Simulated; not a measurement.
Records of electronic-structure calculations.

```json
{"subject": "linear Pt chain, moments started antiparallel under tension and compression", "lattice_ang": [[7.5, 0.0, 0.0], [0.0, 7.5, 0.0], [0.0, 0.0, 4.7018]], "atoms": [["Pt", 0.5, 0.5, 0.0], ["Pt", 0.5, 0.5, 0.5]], "method": "DFT PBE, plane waves, PAW; relaxation of a chain's period (and 2 further levels or steps)", "program": "unnamed code", "settings_of_one_run": "cutoff 420 eV, 1×1×16 k-mesh, Fermi-Dirac occupations, smearing width 0.05 eV, collinear spin, starting moments 0.6 -0.6 μB", "cost": "11 runs, 13 min in all on 4 threads of AMD EPYC 7R43, shared host (the runs of this entry)", "notes": "Values taken over the cell’s volume include its vacuum. The program’s warnings: seeded moment not kept. Spin-orbit coupling is left out. Spin-orbit coupling is left out, which matters for the bands of heavy atoms. No search over magnetic orders was made; another may lie lower.", "results": {"relaxed_cell_length": "4.702 Å", "conductance_at_period_x_0p88": "4.00 G₀", "conductance_at_period_x_1p0": "4.00 G₀", "conductance_at_period_x_1p13": "4.00 G₀", "conductance_at_period_x_1p3": "2.80 G₀", "absolute_moment_at_period_x_0p88": "0 μB", "absolute_moment_at_period_x_1p0": "0 μB", "absolute_moment_at_period_x_1p3": "2.42 μB"}}
```

[Logs are printed without paths, hosts, clocks, repeated set-up lines and the standing remarks that a program may print on its own settings, such as how far it seeks lower states.]

[Hosts, paths, dates, database ids (printed as entryN), source tags and the programs' standing remarks are cut or masked in the printed files.]
